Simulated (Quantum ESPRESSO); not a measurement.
# ZrO2 (fluorite type): gap and tunnelling decay against the lattice constant, part 3 of 5

How does squeezing or stretching ZrO2 (fluorite type) change its quality as a tunnel barrier?

Quantum ESPRESSO 7.5; plane-wave DFT, PBE, GBRV ultrasoft pseudopotentials.

So far: The structure; Self-consistent run, a = 4.813 Å; Complex bands with pwcond.x, a = 4.813 Å.

**4. Self-consistent run, a = 4.89 Å**

a1.scf.in reads:

```
&control
  prefix = 'a1.scf'
  outdir = './out'
  pseudo_dir = './pseudo'
  calculation = 'scf'
  tprnfor = .true.
/
&system
  ibrav = 0
  nat = 6
  ntyp = 2
  ecutwfc = 40
  ecutrho = 200
  occupations = 'fixed'
  nbnd = 28
/
&electrons
  conv_thr = 1e-09
  mixing_beta = 0.6
  electron_maxstep = 120
/
ATOMIC_SPECIES
  Zr  91.2240  zr_pbe_v1.uspp.F.UPF
  O   15.9990  o_pbe_v1.2.uspp.F.UPF
CELL_PARAMETERS angstrom
  3.45775216000222 0.00000000000000 0.00000000000000
  0.00000000000000 3.45775216000222 0.00000000000000
  0.00000000000000 0.00000000000000 4.89000000000000
ATOMIC_POSITIONS crystal
  Zr  0.000000000000 0.000000000000 0.000000000000
  O   0.500000000000 0.000000000000 0.250000000000
  O   0.000000000000 0.500000000000 0.250000000000
  Zr  0.500000000000 0.500000000000 0.500000000000
  O   0.500000000000 0.000000000000 0.750000000000
  O   0.000000000000 0.500000000000 0.750000000000
K_POINTS automatic
  6 6 6 0 0 0
```

Command:

```bash
OMP_NUM_THREADS=1 mpirun -n 4 pw.x -nk 4 -in a1.scf.in > a1.scf.out
```

What it wrote:

```text
[banner, memory and clock lines left out]
Program PWSCF v.7.5 starts
[...]
Message from routine setup:
[...]
number of electrons       =        48.00
     number of Kohn-Sham states=           28
     kinetic-energy cutoff     =      40.0000  Ry
     charge density cutoff     =     200.0000  Ry
[...]
number of k points=    40
[...]
Dense  grid:    18793 G-vectors     FFT dimensions: (  30,  30,  45)
[...]
negative rho (up, down):  1.255E-01 0.000E+00
     Starting wfcs are   42 randomized atomic wfcs
[...]
negative rho (up, down):  1.306E-01 0.000E+00
[...]
estimated scf accuracy    <       2.21617579 Ry
[...]
negative rho (up, down):  1.323E-01 0.000E+00
[...]
estimated scf accuracy    <       1.79390536 Ry
[...]
negative rho (up, down):  1.341E-01 0.000E+00
[...]
estimated scf accuracy    <       0.01269457 Ry
[...]
negative rho (up, down):  1.349E-01 0.000E+00
[...]
estimated scf accuracy    <       0.01714421 Ry
[...]
negative rho (up, down):  1.358E-01 0.000E+00
[...]
estimated scf accuracy    <       0.00012532 Ry
[...]
negative rho (up, down):  1.356E-01 0.000E+00
[...]
estimated scf accuracy    <       0.00123266 Ry
[...]
negative rho (up, down):  1.355E-01 0.000E+00
[...]
estimated scf accuracy    <       0.00003768 Ry
[...]
negative rho (up, down):  1.355E-01 0.000E+00
[...]
estimated scf accuracy    <       0.00000046 Ry
[...]
negative rho (up, down):  1.355E-01 0.000E+00
[...]
estimated scf accuracy    <       0.00000026 Ry
[...]
negative rho (up, down):  1.355E-01 0.000E+00
[...]
estimated scf accuracy    <       0.00000034 Ry
[...]
negative rho (up, down):  1.355E-01 0.000E+00
[...]
estimated scf accuracy    <          2.8E-09 Ry
[...]
negative rho (up, down):  1.355E-01 0.000E+00
[...]
estimated scf accuracy    <          6.4E-09 Ry
[...]
negative rho (up, down):  1.355E-01 0.000E+00
[...]
estimated scf accuracy    <          2.1E-09 Ry
[...]
negative rho (up, down):  1.355E-01 0.000E+00
[...]
highest occupied, lowest unoccupied level (ev):    14.3259   18.0103
!    total energy              =    -328.32977407 Ry
     estimated scf accuracy    <          1.3E-10 Ry
[...]
one-electron contribution =     -31.85285490 Ry
     hartree contribution      =      50.64724778 Ry
     xc contribution           =     -65.81647587 Ry
     ewald contribution        =    -281.30769108 Ry
     convergence has been achieved in  14 iterations
     negative rho (up, down):  1.355E-01 0.000E+00
[...]
Total force =     0.000008     Total SCF correction =     0.000002
[...]
```

It took 11 s on 4 MPI ranks of Intel Xeon Platinum 8488C (Sapphire Rapids), shared host; peak memory 0.33 GiB; 42 s of CPU time.

Numbers from this step:

| Quantity | Value |
| --- | --- |
| free energy | -4467.1541 eV |
| valence top, on the run's zero | 14.33 eV |
| conduction bottom, on the run's zero | 18.01 eV |
| gap by band count | 3.684 eV |

**5. Complex band structure, a = 4.89 Å**

a1.cbs.in reads:

```
&inputcond
  outdir = './out'
  prefixl = 'a1.scf'
  band_file = 'a1.cbs'
  ikind = 0
  ewind = 4.0
  epsproj = 1e-05
  nz1 = 7
  energy0 = 5.55
  denergy = -0.15
/
3
  0.00000000 0.00000000 1.00000000
  0.50000000 0.00000000 1.00000000
  0.50000000 0.50000000 1.00000000
45
```

Command:

```bash
OMP_NUM_THREADS=1 mpirun -n 4 pwcond.x -in a1.cbs.in > a1.cbs.out
```

What it wrote:

```text
[banner, memory and clock lines left out]
Program PWCOND v.7.5 starts
[citation notice left out]

[...]
./out/a1.scf.save/

[...]
negative rho (up, down):  1.355E-01 0.000E+00
     Reading collected, re-writing distributed wavefunctions

===== INPUT FILE containing the left lead =====

     GEOMETRY:

     lattice parameter (alat)  =       6.5342  a.u.
     the volume                =     394.5419 (a.u.)^3
     the cross section         =      42.6958 (a.u.)^2
     l of the unit cell        =       1.4142 (alat)
[...]
-0.0192596  -0.0000000   5.4000000
 Left moving states:
   k1(2pi/a)   k2(2pi/a)   E-Ef (eV)
   0.0192596  -0.0000000   5.4000000
[... further energies and points left out ...]
---  E-Ef =   -0.9000000  k =    0.5000000   0.5000000
---  ie =         44  ik =          3
 Nchannels of the left tip =            0
 Right moving states:
   k1(2pi/a)   k2(2pi/a)   E-Ef (eV)
 Left moving states:
   k1(2pi/a)   k2(2pi/a)   E-Ef (eV)

---  E-Ef =   -1.0500000  k =    0.5000000   0.5000000
---  ie =         45  ik =          3
 Nchannels of the left tip =            0
 Right moving states:
   k1(2pi/a)   k2(2pi/a)   E-Ef (eV)
 Left moving states:
   k1(2pi/a)   k2(2pi/a)   E-Ef (eV)

[...]
```

Wall time 1.7 min (4 MPI ranks); peak memory 0.31 GiB; 6.7 min of CPU time.

This step gave:

* peak of the smallest κ at the zone centre: 0.272 Å⁻¹
* peak of the smallest κ at (1/2, 0): 0.466 Å⁻¹

**6. Self-consistent run, a = 4.966 Å**

a2.scf.in is the input of step 4 with these lines changed:

```diff
@@ -1,3 +1,3 @@
 &control
-  prefix = 'a1.scf'
+  prefix = 'a2.scf'
   outdir = './out'
@@ -25,5 +25,5 @@
 CELL_PARAMETERS angstrom
-  3.45775216000222 0.00000000000000 0.00000000000000
-  0.00000000000000 3.45775216000222 0.00000000000000
-  0.00000000000000 0.00000000000000 4.89000000000000
+  3.51149227537239 0.00000000000000 0.00000000000000
+  0.00000000000000 3.51149227537239 0.00000000000000
+  0.00000000000000 0.00000000000000 4.96600000000000
 ATOMIC_POSITIONS crystal
```

Command:

```bash
OMP_NUM_THREADS=1 mpirun -n 4 pw.x -nk 4 -in a2.scf.in > a2.scf.out
```

What it wrote:

```text
[banner, memory and clock lines left out]
Program PWSCF v.7.5 starts
[...]
Message from routine setup:
[...]
number of electrons       =        48.00
     number of Kohn-Sham states=           28
     kinetic-energy cutoff     =      40.0000  Ry
     charge density cutoff     =     200.0000  Ry
[...]
number of k points=    40
[...]
Dense  grid:    19763 G-vectors     FFT dimensions: (  30,  30,  45)
[...]
negative rho (up, down):  1.262E-01 0.000E+00
     Starting wfcs are   42 randomized atomic wfcs
[...]
negative rho (up, down):  1.312E-01 0.000E+00
[...]
estimated scf accuracy    <       2.24461486 Ry
[...]
negative rho (up, down):  1.327E-01 0.000E+00
[...]
estimated scf accuracy    <       2.07187203 Ry
[...]
negative rho (up, down):  1.346E-01 0.000E+00
[...]
estimated scf accuracy    <       0.01365101 Ry
[...]
negative rho (up, down):  1.354E-01 0.000E+00
[...]
estimated scf accuracy    <       0.02127899 Ry
[...]
negative rho (up, down):  1.365E-01 0.000E+00
[...]
estimated scf accuracy    <       0.00025318 Ry
[...]
negative rho (up, down):  1.362E-01 0.000E+00
[...]
estimated scf accuracy    <       0.00238891 Ry
[...]
negative rho (up, down):  1.361E-01 0.000E+00
[...]
estimated scf accuracy    <       0.00017249 Ry
[...]
negative rho (up, down):  1.361E-01 0.000E+00
[...]
estimated scf accuracy    <       0.00000830 Ry
[...]
negative rho (up, down):  1.361E-01 0.000E+00
[...]
estimated scf accuracy    <       0.00000181 Ry
[...]
negative rho (up, down):  1.361E-01 0.000E+00
[...]
estimated scf accuracy    <       0.00000083 Ry
[...]
negative rho (up, down):  1.361E-01 0.000E+00
[...]
estimated scf accuracy    <       0.00000002 Ry
[...]
negative rho (up, down):  1.361E-01 0.000E+00
[...]
highest occupied, lowest unoccupied level (ev):    13.5013   17.0669
!    total energy              =    -328.37287369 Ry
     estimated scf accuracy    <          5.1E-11 Ry
[...]
one-electron contribution =     -37.86359482 Ry
     hartree contribution      =      52.06495312 Ry
     xc contribution           =     -65.57169285 Ry
     ewald contribution        =    -277.00253915 Ry
     convergence has been achieved in  12 iterations
     negative rho (up, down):  1.361E-01 0.000E+00
[...]
Total force =     0.000003     Total SCF correction =     0.000004
[...]
```

The job ended after 9.6 s (4 MPI ranks; peak memory 0.34 GiB; 38 s of CPU time).

Numbers from this step:

```
free energy                          : -4467.7405 eV
valence top, on the run's zero       : 13.50 eV
conduction bottom, on the run's zero : 17.07 eV
gap by band count                    : 3.566 eV
```

The run needed 12 iterations to bring the estimated error under 1e-09 Ry.

**7. Complex band structure, a = 4.966 Å**

a2.cbs.in is the input of step 5 with these lines changed:

```diff
@@ -2,4 +2,4 @@
   outdir = './out'
-  prefixl = 'a1.scf'
-  band_file = 'a1.cbs'
+  prefixl = 'a2.scf'
+  band_file = 'a2.cbs'
   ikind = 0
```

Command:

```bash
OMP_NUM_THREADS=1 mpirun -n 4 pwcond.x -in a2.cbs.in > a2.cbs.out
```

What it wrote:

```text
[banner, memory and clock lines left out]
Program PWCOND v.7.5 starts
[citation notice left out]

[...]
./out/a2.scf.save/

[...]
negative rho (up, down):  1.361E-01 0.000E+00
     Reading collected, re-writing distributed wavefunctions

===== INPUT FILE containing the left lead =====

     GEOMETRY:

     lattice parameter (alat)  =       6.6358  a.u.
     the volume                =     413.2252 (a.u.)^3
     the cross section         =      44.0333 (a.u.)^2
     l of the unit cell        =       1.4142 (alat)
[...]
Right moving states:
   k1(2pi/a)   k2(2pi/a)   E-Ef (eV)
 Left moving states:
   k1(2pi/a)   k2(2pi/a)   E-Ef (eV)
[... further energies and points left out ...]
---  E-Ef =   -0.9000000  k =    0.5000000   0.5000000
---  ie =         44  ik =          3
 Nchannels of the left tip =            0
 Right moving states:
   k1(2pi/a)   k2(2pi/a)   E-Ef (eV)
 Left moving states:
   k1(2pi/a)   k2(2pi/a)   E-Ef (eV)

---  E-Ef =   -1.0500000  k =    0.5000000   0.5000000
---  ie =         45  ik =          3
 Nchannels of the left tip =            0
 Right moving states:
   k1(2pi/a)   k2(2pi/a)   E-Ef (eV)
 Left moving states:
   k1(2pi/a)   k2(2pi/a)   E-Ef (eV)

[...]
```

Elapsed: 97 s, on 4 MPI ranks; peak memory 0.31 GiB; 6.4 min of CPU time.

Numbers from this step:

| Item | Value |
| --- | --- |
| peak of the smallest κ at (1/2, 0) | 0.469 Å⁻¹ |

**8. SCF with pw.x, a = 5.043 Å**

a3.scf.in is the input of step 6 with these lines changed:

```diff
@@ -1,3 +1,3 @@
 &control
-  prefix = 'a2.scf'
+  prefix = 'a3.scf'
   outdir = './out'
@@ -25,5 +25,5 @@
 CELL_PARAMETERS angstrom
-  3.51149227537239 0.00000000000000 0.00000000000000
-  0.00000000000000 3.51149227537239 0.00000000000000
-  0.00000000000000 0.00000000000000 4.96600000000000
+  3.56593949752376 0.00000000000000 0.00000000000000
+  0.00000000000000 3.56593949752376 0.00000000000000
+  0.00000000000000 0.00000000000000 5.04300000000000
 ATOMIC_POSITIONS crystal
```

Command:

```bash
OMP_NUM_THREADS=1 mpirun -n 4 pw.x -nk 4 -in a3.scf.in > a3.scf.out
```

What it wrote:

```text
[banner, memory and clock lines left out]
Program PWSCF v.7.5 starts
[...]
Message from routine setup:
[...]
number of electrons       =        48.00
     number of Kohn-Sham states=           28
     kinetic-energy cutoff     =      40.0000  Ry
     charge density cutoff     =     200.0000  Ry
[...]
number of k points=    40
[...]
Dense  grid:    20743 G-vectors     FFT dimensions: (  32,  32,  45)
[...]
negative rho (up, down):  1.245E-01 0.000E+00
     Starting wfcs are   42 randomized atomic wfcs
[...]
negative rho (up, down):  1.288E-01 0.000E+00
[...]
estimated scf accuracy    <       2.28068035 Ry
[...]
negative rho (up, down):  1.302E-01 0.000E+00
[...]
estimated scf accuracy    <       2.37259260 Ry
[...]
negative rho (up, down):  1.320E-01 0.000E+00
[...]
estimated scf accuracy    <       0.01473873 Ry
[...]
negative rho (up, down):  1.327E-01 0.000E+00
[...]
estimated scf accuracy    <       0.02654376 Ry
[...]
negative rho (up, down):  1.340E-01 0.000E+00
[...]
estimated scf accuracy    <       0.00055188 Ry
[...]
negative rho (up, down):  1.336E-01 0.000E+00
[...]
estimated scf accuracy    <       0.00484488 Ry
[...]
negative rho (up, down):  1.335E-01 0.000E+00
[...]
estimated scf accuracy    <       0.00061345 Ry
[...]
negative rho (up, down):  1.335E-01 0.000E+00
[...]
estimated scf accuracy    <       0.00015140 Ry
[...]
negative rho (up, down):  1.334E-01 0.000E+00
[...]
estimated scf accuracy    <       0.00003034 Ry
[...]
negative rho (up, down):  1.335E-01 0.000E+00
[...]
estimated scf accuracy    <       0.00000003 Ry
[...]
negative rho (up, down):  1.335E-01 0.000E+00
[...]
estimated scf accuracy    <       0.00000007 Ry
[...]
negative rho (up, down):  1.335E-01 0.000E+00
[...]
estimated scf accuracy    <       0.00000003 Ry
[...]
negative rho (up, down):  1.335E-01 0.000E+00
[...]
highest occupied, lowest unoccupied level (ev):    12.7107   16.1529
!    total energy              =    -328.39708152 Ry
     estimated scf accuracy    <          1.8E-11 Ry
[...]
one-electron contribution =     -43.78517415 Ry
     hartree contribution      =      53.49965263 Ry
     xc contribution           =     -65.33848655 Ry
     ewald contribution        =    -272.77307345 Ry
     convergence has been achieved in  13 iterations
     negative rho (up, down):  1.335E-01 0.000E+00
[...]
Total force =     0.000002     Total SCF correction =     0.000000
[...]
```

Elapsed: 11 s, on 4 MPI ranks; peak memory 0.34 GiB; 42 s of CPU time.

This step gave:

* free energy: -4468.0699 eV
* valence top, on the run's zero: 12.71 eV
* conduction bottom, on the run's zero: 16.15 eV
* gap by band count: 3.442 eV

**9. Complex band structure, a = 5.043 Å**

a3.cbs.in is the input of step 7 with these lines changed:

```diff
@@ -2,4 +2,4 @@
   outdir = './out'
-  prefixl = 'a2.scf'
-  band_file = 'a2.cbs'
+  prefixl = 'a3.scf'
+  band_file = 'a3.cbs'
   ikind = 0
```

Command:

```bash
OMP_NUM_THREADS=1 mpirun -n 4 pwcond.x -in a3.cbs.in > a3.cbs.out
```

What it wrote:

```text
[banner, memory and clock lines left out]
Program PWCOND v.7.5 starts
[citation notice left out]

[...]
./out/a3.scf.save/

[...]
negative rho (up, down):  1.335E-01 0.000E+00
     Reading collected, re-writing distributed wavefunctions

===== INPUT FILE containing the left lead =====

     GEOMETRY:

     lattice parameter (alat)  =       6.7386  a.u.
     the volume                =     432.7464 (a.u.)^3
     the cross section         =      45.4094 (a.u.)^2
     l of the unit cell        =       1.4142 (alat)
[...]
-0.3869318   0.0000000  -1.0500000
  -0.3962530   0.0000000  -1.0500000
  -0.4039573   0.0000000  -1.0500000
  -0.4041360   0.0000000  -1.0500000
  -0.4041360   0.0000000  -1.0500000
  -0.4041360   0.0000000  -1.0500000
  -0.4041360   0.0000000  -1.0500000
  -0.4041360   0.0000000  -1.0500000
  -0.4041360   0.0000000  -1.0500000
  -0.4041360   0.0000000  -1.0500000
  -0.4041360   0.0000000  -1.0500000
  -0.4041360   0.0000000  -1.0500000
  -0.4041360   0.0000000  -1.0500000
  -0.4041360   0.0000000  -1.0500000
  -0.4041360   0.0000000  -1.0500000
  -0.4041360   0.0000000  -1.0500000
  -0.4041360   0.0000000  -1.0500000
  -0.4041360  -0.0000000  -1.0500000

[...]
```

The job ended after 1.7 min (4 MPI ranks; peak memory 0.32 GiB; 6.9 min of CPU time).

The run finished, but its numbers are not taken as the system's. The fault: open channels inside the gap, a failure of the reduced basis.

**10. SCF with pw.x, a = 5.12 Å**

a4.scf.in is the input of step 8 with these lines changed:

```diff
@@ -1,3 +1,3 @@
 &control
-  prefix = 'a3.scf'
+  prefix = 'a4.scf'
   outdir = './out'
@@ -25,5 +25,5 @@
 CELL_PARAMETERS angstrom
-  3.56593949752376 0.00000000000000 0.00000000000000
-  0.00000000000000 3.56593949752376 0.00000000000000
-  0.00000000000000 0.00000000000000 5.04300000000000
+  3.62038671967512 0.00000000000000 0.00000000000000
+  0.00000000000000 3.62038671967512 0.00000000000000
+  0.00000000000000 0.00000000000000 5.12000000000000
 ATOMIC_POSITIONS crystal
```

Command:

```bash
OMP_NUM_THREADS=1 mpirun -n 4 pw.x -nk 4 -in a4.scf.in > a4.scf.out
```

What it wrote:

```text
[banner, memory and clock lines left out]
Program PWSCF v.7.5 starts
[...]
Message from routine setup:
[...]
number of electrons       =        48.00
     number of Kohn-Sham states=           28
     kinetic-energy cutoff     =      40.0000  Ry
     charge density cutoff     =     200.0000  Ry
[...]
number of k points=    40
[...]
Dense  grid:    21695 G-vectors     FFT dimensions: (  32,  32,  45)
[...]
negative rho (up, down):  1.253E-01 0.000E+00
     Starting wfcs are   42 randomized atomic wfcs
[...]
negative rho (up, down):  1.296E-01 0.000E+00
[...]
estimated scf accuracy    <       2.32531440 Ry
[...]
negative rho (up, down):  1.308E-01 0.000E+00
[...]
estimated scf accuracy    <       2.79609594 Ry
[...]
negative rho (up, down):  1.325E-01 0.000E+00
[...]
estimated scf accuracy    <       0.01680805 Ry
[...]
negative rho (up, down):  1.335E-01 0.000E+00
[...]
estimated scf accuracy    <       0.02067416 Ry
[...]
negative rho (up, down):  1.346E-01 0.000E+00
[...]
estimated scf accuracy    <       0.00033471 Ry
[...]
negative rho (up, down):  1.344E-01 0.000E+00
[...]
estimated scf accuracy    <       0.00224132 Ry
[...]
negative rho (up, down):  1.343E-01 0.000E+00
[...]
estimated scf accuracy    <       0.00049896 Ry
[...]
negative rho (up, down):  1.343E-01 0.000E+00
[...]
estimated scf accuracy    <       0.00020438 Ry
[...]
negative rho (up, down):  1.342E-01 0.000E+00
[...]
estimated scf accuracy    <       0.00011484 Ry
[...]
negative rho (up, down):  1.342E-01 0.000E+00
[...]
estimated scf accuracy    <       0.00000346 Ry
[...]
negative rho (up, down):  1.342E-01 0.000E+00
[...]
estimated scf accuracy    <       0.00000020 Ry
[...]
negative rho (up, down):  1.342E-01 0.000E+00
[...]
estimated scf accuracy    <       0.00000011 Ry
[...]
negative rho (up, down):  1.342E-01 0.000E+00
[...]
estimated scf accuracy    <       0.00000002 Ry
[...]
negative rho (up, down):  1.342E-01 0.000E+00
[...]
estimated scf accuracy    <          1.5E-09 Ry
[...]
negative rho (up, down):  1.342E-01 0.000E+00
[...]
highest occupied, lowest unoccupied level (ev):    11.9621   15.2789
!    total energy              =    -328.40427395 Ry
     estimated scf accuracy    <          6.1E-10 Ry
[...]
one-electron contribution =     -49.54640790 Ry
     hartree contribution      =      54.93224880 Ry
     xc contribution           =     -65.11929270 Ry
     ewald contribution        =    -268.67082215 Ry
     convergence has been achieved in  15 iterations
     negative rho (up, down):  1.342E-01 0.000E+00
[...]
Total force =     0.000007     Total SCF correction =     0.000003
[...]
```

Run time: 12 s. Hardware: 4 MPI ranks; peak memory 0.35 GiB.

This step gave:

- free energy: -4468.1678 eV
- valence top, on the run's zero: 11.96 eV
- conduction bottom, on the run's zero: 15.28 eV
- gap by band count: 3.317 eV

(Continued in part 4 of 5.)

[Logs are printed without paths, hosts, clocks, repeated set-up lines and the standing remarks that a program may print on its own settings, such as how far it seeks lower states.]

[Hosts, paths, dates, database ids (printed as entryN), source tags and the programs' standing remarks are cut or masked in the printed files.]

[Maps of the electrostatic potential energy from the unnamed code leave out the sawtooth potential of an applied field or a dipole correction, so their vacuum need not be flat; planar profiles and work functions include it.]
